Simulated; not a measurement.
# Puckered GeS bilayer (AB) in a perpendicular field

What dipole does a perpendicular field induce in the puckered GeS bilayer (AB), and does the gap follow? A positive field points along +c.

Method: plane-wave DFT, PBE-D3(BJ), built-in PAW.

## (1) The starting structure

The cell holds 8 atoms: 4 Ge and 4 S. Cell: a = 4.470 Å, b = 3.670 Å, c = 46.780 Å, α = 90.0°, β = 90.0°, γ = 90.0°. Regions: layer 1: puckered GeS, 4 atoms (2 Ge and 2 S); layer 2: puckered GeS, 4 atoms (2 Ge and 2 S). Vacuum lies along c.

## (2) Relaxation

The starting cell is a guess, so the in-plane lattice and the atoms are relaxed first, with the slab cut off from its images along the normal.

Contents of input.yaml:

```yaml
crystal:
  lattice:
    - [4.47, 0.0, 0.0]
    - [0.0, 3.67, 0.0]
    - [0.0, 0.0, 46.7799999985]
  atoms:
    - { symbol: Ge, position: [0.06, 0.0, 0.4157759727] }
    - { symbol: S, position: [0.44, 0.5, 0.4179136383] }
    - { symbol: S, position: [0.94, 0.0, 0.4657973493] }
    - { symbol: Ge, position: [0.56, 0.5, 0.467935015] }
    - { symbol: Ge, position: [0.06, 0.5, 0.532064985] }
    - { symbol: S, position: [0.44, 0.0, 0.5342026507] }
    - { symbol: S, position: [0.94, 0.5, 0.5820863617] }
    - { symbol: Ge, position: [0.56, 0.0, 0.5842240273] }
  periodic: [true, true, false]
kpoints:
  mp_grid: { grid: [8, 8, 1] }
hamiltonian:
  xc: pbe
  dispersion: d3bj
scf:
  occupations: { method: fermi_dirac, width: 0.05 }
  convergence: { dr2_threshold: 1.0e-09 }
relax:
  f_tol: 0.004
  max_steps: 90
  cell: {}
output:
  write_potential: true
  write_density: true
  volumetric_format: npy
```

Run with:

```bash
> dft run input.yaml --threads 4 --pin off --max-ram 8192MiB --backend cpu --events-out ev --progress --plain --runs-dir out
```

Numbers of over 12 decimals in the logs are rounded to 6 here.

The log of the run:

```text
Warning: relax.cell: scf.convergence.dr2_threshold = 1e-9 eV is looser than the 2.50238978395e-10 eV advised for a relaxation that steers and ends on the stress (1e-10 eV for each atom of the cell: 8, times the square of relax.cell.stress_2d_tol = 0.05 N/m over 17.9 Å (the atoms' height at the walk's start and 5 Å past either face), 2.796e-2 GPa, over a crystal's default 0.05). What an SCF threshold leaves in a stress goes as its square root, and in the free energy as the threshold itself, and one threshold admits the most on a small cell: [figures from the program's tests cut] Set scf.convergence.dr2_threshold to 2.50238978395e-10 eV or tighter. [rest of the remark cut]
Engine: dft, x86_64-unknown-linux-gnu
Pseudopotentials: kind: paw
Pseudopotential: Ge, paw, valence charge 14, recommended cutoff 420 eV (normal), Ge.paw
Pseudopotential: S, paw, valence charge 6, recommended cutoff 420 eV (normal), S.paw
Functional definition: PBE
  parameter kappa = 0.804
  parameter beta = 0.066725
  exchange = pbe_x(kappa = kappa, mu = beta*pi^2/3)
  correlation = pbe_c(beta = beta)
Crystal: 8 atoms, lattice volume = 767.421 Å³
Basis set: ecut = 420 eV, 15055 PW (Γ), exchange–correlation on 60×50×640 points (8 copies of the dense FFT grid, shifted against one another)
Bands: 48, of which v1, the nominal top of the filled ones, is band 40 counted from 1 (39 counted from 0)
Symmetry: 4 space group operations
Space group: Pmc21 (ITA 26), of the structure as read, at distance tolerance 9.2e-5 Å
k-points: 25 of 64 (time reversal used)
Non-local potential: Ge, projectors of the file, l = 0: 2, l = 1: 2, l = 2: 3, l = 3: 1
Non-local potential: S, projectors of the file, l = 0: 2, l = 1: 2, l = 2: 2
PAW form: soft (Blöchl's): semilocal exchange-correlation on the pseudo side does not see the compensation charge
PAW one-centre angular grid: Ge, 590 points (default); XC on 64 Gauss nodes
PAW one-centre angular grid: S, 110 points (default); XC on 64 Gauss nodes
Initial density: superposition of atomic densities (neutral atoms: chi_scale 0, normalization atom), corrected by the library's trained network
Initial wavefunctions: pseudopotential atomic-orbital guess
Functional: x = pbe(κ = 0.804, μ = 0.219515), c = pbe(β = 0.066725)
SCF iter   1: F=—  HF=-20792.232144 eV  |F-HF|=—  |Δ(HF+E_count)|=         —  Δρ=1.04e-3  dr2=2.11e-2  ethr=1.77e-3  ⟨swp⟩=9.6  Hψ=5565  notcnv=0
preconditioner: auto → Resta (q_TF=auto, 1.872 Å⁻¹)  ε∞=2.0  [insulator: Δε(μ)=1.453 eV  Ē_g=8.624 eV  σ=0.050 eV  W_gap=1.00  n_scr=86 (ndim 8)  ℏωp=8.5 eV  f_vac=0.746  D(μ)=0.00/eV (n_scr^D=0)  ε∞_Penn≈2.0  vacuum switching on, ρ_ref=5.4e-3 e/Å³]
SCF iter   2: F=—  HF=-20792.228825 eV  |F-HF|=—  |Δ(HF+E_count)|=   3.32e-3  Δρ=6.04e-4  dr2=1.67e-2  ethr=2.64e-5  ⟨swp⟩=4.0  Hψ=3512  notcnv=0  defer=56
SCF iter   3: F=—  HF=-20792.227252 eV  |F-HF|=—  |Δ(HF+E_count)|=   1.57e-3  Δρ=3.60e-4  dr2=1.98e-3  ethr=2.09e-5  ⟨swp⟩=2.0  Hψ=1483  notcnv=0  defer=56
SCF iter   4: F=—  HF=-20792.227553 eV  |F-HF|=—  |Δ(HF+E_count)|=   3.00e-4  Δρ=1.45e-4  dr2=2.05e-4  ethr=2.48e-6  ⟨swp⟩=3.2  Hψ=2202  notcnv=0  defer=56
SCF iter   5: F=—  HF=-20792.227640 eV  |F-HF|=—  |Δ(HF+E_count)|=   8.68e-5  Δρ=4.48e-5  dr2=1.96e-5  ethr=2.57e-7  ⟨swp⟩=3.4  Hψ=2482  notcnv=0  defer=56
SCF iter   6: F=—  HF=-20792.227787 eV  |F-HF|=—  |Δ(HF+E_count)|=   1.48e-4  Δρ=1.17e-5  dr2=1.15e-6  ethr=2.46e-8  ⟨swp⟩=2.7  Hψ=1931  notcnv=0  defer=56
SCF iter   7: F=—  HF=-20792.227693 eV  |F-HF|=—  |Δ(HF+E_count)|=   9.48e-5  Δρ=4.27e-6  dr2=1.52e-7  ethr=1.43e-9  ⟨swp⟩=2.9  Hψ=2338  notcnv=0  defer=56
SCF iter   8: F=—  HF=-20792.227693 eV  |F-HF|=—  |Δ(HF+E_count)|=   1.14e-7  Δρ=1.07e-6  dr2=1.35e-8  ethr=1.90e-10  ⟨swp⟩=2.9  Hψ=2363  notcnv=0  defer=56
SCF iter   9: F=-20792.227693 eV  HF=-20792.227693 eV  |F-HF|=1.72e-9  |Δ(HF+E_count)|=   1.58e-8  Δρ=2.85e-7  dr2=8.65e-10  ethr=1.25e-12  ⟨swp⟩=8.1  Hψ=9598  notcnv=0
SCF 1 converged in 9 iterations: F = -20792.227693 eV  dr2 = 8.65e-10
  greatest PAW one-centre occupation: 0.998 electrons in one spin orbital (limit 2), on the Ge atom at site 4 (counted from 0), in its partial waves of l = 2
relax step   1: F+E_penalty+E_count = -20792.22769264 eV  Δ(F+E_penalty+E_count) = +0.000e0 eV  max|allowed force component| = 2.567e-1 eV/Å  Δτ_max = 0.0000 Å  P = -2.226 N/m  Ω = 767.421 Å³  fix = [c, alpha, beta]  reactions: c +0.000 N/m  (9 SCF iters, accepted)
Crystal: 8 atoms, lattice volume = 748.529 Å³
Basis set: ecut = 420 eV, 14703 PW (Γ), exchange–correlation on 60×50×640 points (8 copies of the dense FFT grid, shifted against one another)
Initial density: handed on by an earlier stage of this run
Initial wavefunctions: those handed on with the density
iter 1 solved again at ethr=1.35e-4 eV; its pass at ethr=3.10e-3 eV (dr2=1.08e-1 eV) is discarded
SCF iter   1: F=—  HF=-20792.278293 eV  |F-HF|=—  |Δ(HF+E_count)|=         —  Δρ=4.62e-3  dr2=1.09e-1  ethr=1.35e-4  ⟨swp⟩=2.1  Hψ=7261  notcnv=0
preconditioner: auto → Resta (q_TF=auto, 1.879 Å⁻¹)  ε∞=1.5  [insulator: Δε(μ)=1.395 eV  Ē_g=18.043 eV  σ=0.050 eV  W_gap=1.00  n_scr=86 (ndim 8)  ℏωp=12.1 eV  f_vac=0.753  D(μ)=0.00/eV (n_scr^D=0)  ε∞_Penn≈1.5  vacuum switching on, ρ_ref=2.4e-2 e/Å³]
SCF iter   2: F=—  HF=-20792.269245 eV  |F-HF|=—  |Δ(HF+E_count)|=   9.05e-3  Δρ=2.29e-3  dr2=4.16e-2  ethr=1.35e-4  ⟨swp⟩=3.0  Hψ=1778  notcnv=0
SCF iter   3: F=—  HF=-20792.280967 eV  |F-HF|=—  |Δ(HF+E_count)|=   1.17e-2  Δρ=1.65e-3  dr2=1.16e-1  ethr=5.20e-5  ⟨swp⟩=4.4  Hψ=2492  notcnv=0  recentre
SCF iter   4: F=—  HF=-20792.267756 eV  |F-HF|=—  |Δ(HF+E_count)|=   1.32e-2  Δρ=3.33e-4  dr2=9.86e-4  ethr=5.20e-5  ⟨swp⟩=3.2  Hψ=1823  notcnv=0  defer=13
SCF iter   5: F=—  HF=-20792.267772 eV  |F-HF|=—  |Δ(HF+E_count)|=   1.57e-5  Δρ=1.17e-4  dr2=7.71e-5  ethr=1.23e-6  ⟨swp⟩=3.3  Hψ=2499  notcnv=0  defer=9
SCF iter   6: F=—  HF=-20792.267861 eV  |F-HF|=—  |Δ(HF+E_count)|=   8.92e-5  Δρ=3.46e-5  dr2=6.88e-6  ethr=9.64e-8  ⟨swp⟩=3.9  Hψ=2686  notcnv=0  defer=9
SCF iter   7: F=—  HF=-20792.267765 eV  |F-HF|=—  |Δ(HF+E_count)|=   9.57e-5  Δρ=8.79e-6  dr2=4.34e-7  ethr=8.60e-9  ⟨swp⟩=3.3  Hψ=2132  notcnv=0  defer=9
SCF iter   8: F=—  HF=-20792.267766 eV  |F-HF|=—  |Δ(HF+E_count)|=   2.35e-7  Δρ=2.70e-6  dr2=5.80e-8  ethr=5.42e-10  ⟨swp⟩=3.2  Hψ=2388  notcnv=0  defer=9
SCF iter   9: F=—  HF=-20792.267766 eV  |F-HF|=—  |Δ(HF+E_count)|=   1.59e-8  Δρ=8.55e-7  dr2=3.64e-9  ethr=7.25e-11  ⟨swp⟩=2.9  Hψ=1960  notcnv=0  defer=9
[...]
relax step   6: F+E_penalty+E_count = -20792.31767582 eV  Δ(F+E_penalty+E_count) = -8.641e-4 eV  max|allowed force component| = 8.448e-2 eV/Å  Δτ_max = 0.0487 Å  P = -0.471 N/m  Ω = 744.733 Å³  energy of the carried Pulay correction = +5.897e-4 eV  fix = [c, alpha, beta]  reactions: c +0.000 N/m  (9 SCF iters, accepted)
[...]
relax step   7: F+E_penalty+E_count = -20792.31982596 eV  Δ(F+E_penalty+E_count) = -2.150e-3 eV  max|allowed force component| = 1.094e-2 eV/Å  Δτ_max = 0.0162 Å  P = +0.196 N/m  Ω = 740.646 Å³  energy of the carried Pulay correction = +6.979e-4 eV  fix = [c, alpha, beta]  reactions: c +0.000 N/m  (8 SCF iters, accepted)
[...]
relax step   8: F+E_penalty+E_count = -20792.32014844 eV  Δ(F+E_penalty+E_count) = -3.225e-4 eV  max|allowed force component| = 3.225e-3 eV/Å  Δτ_max = 0.0041 Å  P = +0.021 N/m  Ω = 742.033 Å³  energy of the carried Pulay correction = +6.611e-4 eV  fix = [c, alpha, beta]  reactions: c +0.000 N/m  (7 SCF iters, accepted)
Initial wavefunctions: pseudopotential atomic-orbital guess (no wavefunctions were taken with the density)
iter 1 solved again at ethr=3.31e-7 eV; its pass at ethr=3.10e-3 eV (dr2=2.65e-4 eV) is discarded
SCF iter   1: F=—  HF=-20792.314366 eV  |F-HF|=—  |Δ(HF+E_count)|=         —  Δρ=9.95e-5  dr2=1.78e-6  ethr=3.31e-7  ⟨swp⟩=5.1  Hψ=10066  notcnv=0
preconditioner: auto → Resta (q_TF=auto, 1.882 Å⁻¹)  ε∞=2.0  [insulator: Δε(μ)=1.424 eV  Ē_g=8.711 eV  σ=0.050 eV  W_gap=1.00  n_scr=84 (ndim 8)  ℏωp=8.6 eV  f_vac=0.747  D(μ)=0.00/eV (n_scr^D=0)  ε∞_Penn≈2.0  vacuum switching on, ρ_ref=5.5e-3 e/Å³]
SCF iter   2: F=—  HF=-20792.317586 eV  |F-HF|=—  |Δ(HF+E_count)|=   3.22e-3  Δρ=5.01e-5  dr2=5.53e-7  ethr=2.22e-9  ⟨swp⟩=3.9  Hψ=2870  notcnv=0
SCF iter   3: F=—  HF=-20792.319314 eV  |F-HF|=—  |Δ(HF+E_count)|=   1.73e-3  Δρ=9.56e-6  dr2=4.24e-7  ethr=6.91e-10  ⟨swp⟩=3.2  Hψ=2008  notcnv=0
SCF iter   4: F=—  HF=-20792.319434 eV  |F-HF|=—  |Δ(HF+E_count)|=   1.20e-4  Δρ=3.79e-6  dr2=1.36e-7  ethr=5.29e-10  ⟨swp⟩=2.8  Hψ=1548  notcnv=0
SCF iter   5: F=—  HF=-20792.319469 eV  |F-HF|=—  |Δ(HF+E_count)|=   3.53e-5  Δρ=8.71e-7  dr2=4.94e-9  ethr=1.70e-10  ⟨swp⟩=2.7  Hψ=1580  notcnv=0
SCF iter   6: F=-20792.319474 eV  HF=-20792.319473 eV  |F-HF|=3.30e-7  |Δ(HF+E_count)|=   4.44e-6  Δρ=1.98e-7  dr2=1.85e-10  ethr=1.25e-12  ⟨swp⟩=12.7  Hψ=9952  notcnv=0
WARN: dispersion: an atom stands within reach of a switch of its C6 between two reference coordination numbers of its element: through that C6 alone, e_disp changes by 0.025 eV or more while the distances to its neighbours run over a stretch of 0.05 Å that contains this geometry (sites counted from 0 in the run's list of atoms or, in a supercell that it derives, in that cell's: here a list of 8) — site 3 (Ge): coordination number 3.302 (about 3.11 to 3.49 with every neighbour 0.05 Å farther or nearer), switch near 3.408 between the references 2.919 (weight 0.69) and 3.897 (weight 0.30), e_disp changing by some 0.03 eV; [rest of the remark cut]
SCF 9 converged in 6 iterations: F = -20792.319474 eV  dr2 = 1.85e-10
relax step   9: F+E_penalty+E_count = -20792.31947378 eV  Δ(F+E_penalty+E_count) = +6.747e-4 eV  max|allowed force component| = 3.235e-3 eV/Å  Δτ_max = 0.0000 Å  P = +0.022 N/m  Ω = 742.033 Å³  fix = [c, alpha, beta]  reactions: c +0.000 N/m  stress off target by 3.98e-2 N/m on what of the cell is left free  SCF on the basis re-selected at this cell (its energy is not comparable with the rows above)  (6 SCF iters)
basis re-selected at this cell: Δ(F+E_penalty+E_count) = +6.747e-4 eV, ΔP = +0.001 N/m vs the last step (what re-selecting the basis moved, of the pressure what is left beyond the Pulay correction that the steps carried, after the strain that the cell walked since its last selection, with what the two solves' SCF thresholds leave and, on support functions, any second-order correction that the steps lacked; it is no m [...]
WARN: The input density's exchange-correlation potential varies sharply where the density is thin. Do not read a vacuum level from v_tot or v_xc, or from such a field of the output density. On a cell that repeats whose density bears no net charge and no dipole along the vacuum's axis use v_es (v_loc + v_h of the components); under efield.dipole_correction with no amplitude use v_es + v_field, which holds any external [...]
dispersion: the relaxed geometry stands within reach of a switch of an atom's C6, across which e_disp changes (each atom's share, over what another start of this relaxation can change, by strains that relax.cell.fix and crystal.periodic leave, which move a neighbour at the mean distance by 0.05 Å at the most, and each atom moved with its periodic images by 0.025 Å at the most, and none along a coordinate that relax.c [...]
SCF converged after 6 iterations
Free energy (F): -20792.319474 eV
Harris-Foulkes:  -20792.319473 eV  (|F-HF|=3.30e-7)
Internal energy: -20792.319474 eV  (E = F + TS)
E sigma→0 (E₀):  -20792.319474 eV
Entropy (-TS):   -0.000000 eV (-0.000 meV/atom)
Fermi energy:    -4.179368 eV
--- Per-component energies (eV) ---
  E_band       = -1582.812755
  E_kinetic    = 862.192018
  E_local      = -311728.222258  (includes V_loc(G=0)·N_el)
  E_nonlocal   = 1771.155004
  E_hartree    = 154675.227286
  E_xc         = -688.126194
  E_vxc        = -603.614148  (∫ρ·V_xc dr)
  E_paw        = -10460.790121  (= ΣΔE_a)
  E_vpaw       = -1234.781940  (= ΣTr[D̂ρ^β])
  E_aug_tail   = 0.001272  (compensation charges beyond the density's cutoff)
  E_ewald      = 144778.413465
  E_disp       = -2.169946  (pairwise vdW)
  E_smearing   = -0.000000  (= −TS)
  E_closure    = 0.000000  (closes the sum)
  Σ components = -20792.319474   (vs F -20792.319474, Δ=0.00e0)
--- Forces (eV/Å), atoms counted from 1 ---
  atom   1  Ge    -0.00248626     0.00000000    -0.00062725
  atom   2  S      0.00323459     0.00000000     0.00032078
  atom   3  S      0.00246768     0.00000000     0.00131976
  atom   4  Ge    -0.00321600     0.00000000    -0.00102777
  atom   5  Ge    -0.00321600     0.00000000     0.00102777
  atom   6  S      0.00246768     0.00000000    -0.00131976
  atom   7  S      0.00323459     0.00000000    -0.00032078
  atom   8  Ge    -0.00248626     0.00000000     0.00062725
  max |Σ_I F_I| component: 2.58e-9 eV/Å
--- 2D stress c σ (N/m, compression-positive) ---
        0.004854       0.000000       0.000000
        0.000000       0.039842       0.000000
        0.000000       0.000000       0.000000
  P = ½ c Tr σ = 0.0223 N/m
--- Band table (eV; the first three rows and the last of 25) ---
  k-point 0: bands = [... 36 lower, -6.5359, -6.4627, -5.2839, -4.9039, -3.4793, -2.2824, -2.0928, -2.0731, ... 4 higher]
  k-point 1: bands = [... 36 lower, -6.3934, -6.2092, -5.3009, -5.0120, -3.3679, -2.2241, -1.7118, -1.5850, ... 4 higher]
  k-point 2: bands = [... 36 lower, -6.0366, -5.9331, -5.4541, -5.4420, -3.0282, -2.8337, -2.6615, -1.9349, ... 4 higher]
  k-point 24: bands = [... 36 lower, -6.3580, -6.3580, -6.3309, -6.3309, -1.6265, -1.6265, -1.4790, -1.4790, ... 4 higher]
  the weakly bound empty levels are not read free of the cell's end (no_gap_told)
--- Relaxed structure (8 steps of the walk, 7 accepted, 1 SCFs on fresh bases) ---
  F+E_penalty+E_count = -20792.31947378 eV   max|allowed force component| = 3.235e-3 eV/Å   (the final SCF, on the basis selected at the relaxed cell)
  cell:  # Å, volume = 742.0327 Å³
    - [4.295040, 0.0, 0.0]
    - [0.0, 3.693138, 0.0]
    - [0.0, 0.0, 46.7799999985]
  atoms:
    - { symbol: Ge, position: [0.058411, 0, 0.414838] }
    - { symbol: S, position: [0.438297, 0.5, 0.419735] }
    - { symbol: S, position: [0.940936, 0, 0.465308] }
    - { symbol: Ge, position: [0.562357, 0.5, 0.470519] }
    - { symbol: Ge, position: [0.062357, 0.5, 0.529481] }
    - { symbol: S, position: [0.440936, 0, 0.534692] }
    - { symbol: S, position: [0.938297, 0.5, 0.580265] }
    - { symbol: Ge, position: [0.558411, 0, 0.585162] }
```

The job ended after 2.1 min (4 threads of AMD EPYC 9R14 (Zen 4), shared host; peak memory 1.5 GiB).

The steps of the relaxation:

```csv
step,energy less that of the first step (eV),largest force component (eV/Å),volume (Å³)
1,0.0000,0.2567,767.42
2,-0.0401,0.1555,748.53
3,-0.0720,0.1296,750.27
4,-0.0697,0.1916,747.08
5,-0.0891,0.0458,746.28
6,-0.0900,0.0845,744.73
7,-0.0921,0.0109,740.65
8,-0.0925,0.0032,742.03
9*,-0.0918,0.0032,742.03
```

Relaxation steps marked * repeat the geometry before them on a plane-wave basis chosen anew for their cell, so energy and pressure can jump there. Relaxation step 4 was tried and not accepted.

The run keeps the 4 symmetry operations that it works with, so distortions that break them were not tested.

```csv
cell as run,before,after,change
a (Å),4.470,4.295,-3.9 %
b (Å),3.670,3.693,+0.6 %
```

The atoms that moved most (Å, along periodic axes as changes of fractional coordinates times the final cell, across vacuum about the mean position):

```csv
atom,dx,dy,dz,length
Ge4,0.010,0.000,0.121,0.121
Ge5,0.010,0.000,-0.121,0.121
S2,-0.007,0.000,0.085,0.086
S7,-0.007,0.000,-0.085,0.086
Ge8,-0.007,0.000,0.044,0.044
Ge1,-0.007,0.000,-0.044,0.044
S3,0.004,0.000,-0.023,0.023
S6,0.004,0.000,0.023,0.023
```

The lattice constant a goes from 4.470 to 4.295 Å.

[end of part 1 of 3]

[Logs are printed without paths, hosts, clocks, repeated set-up lines and the standing remarks that a program may print on its own settings, such as how far it seeks lower states.]

[Hosts, paths, dates, database ids (printed as entryN), source tags and the programs' standing remarks are cut or masked in the printed files.]

[Maps of the electrostatic potential energy from the program leave out the sawtooth potential of an applied field or a dipole correction, so their vacuum need not be flat; planar profiles and work functions include it.]
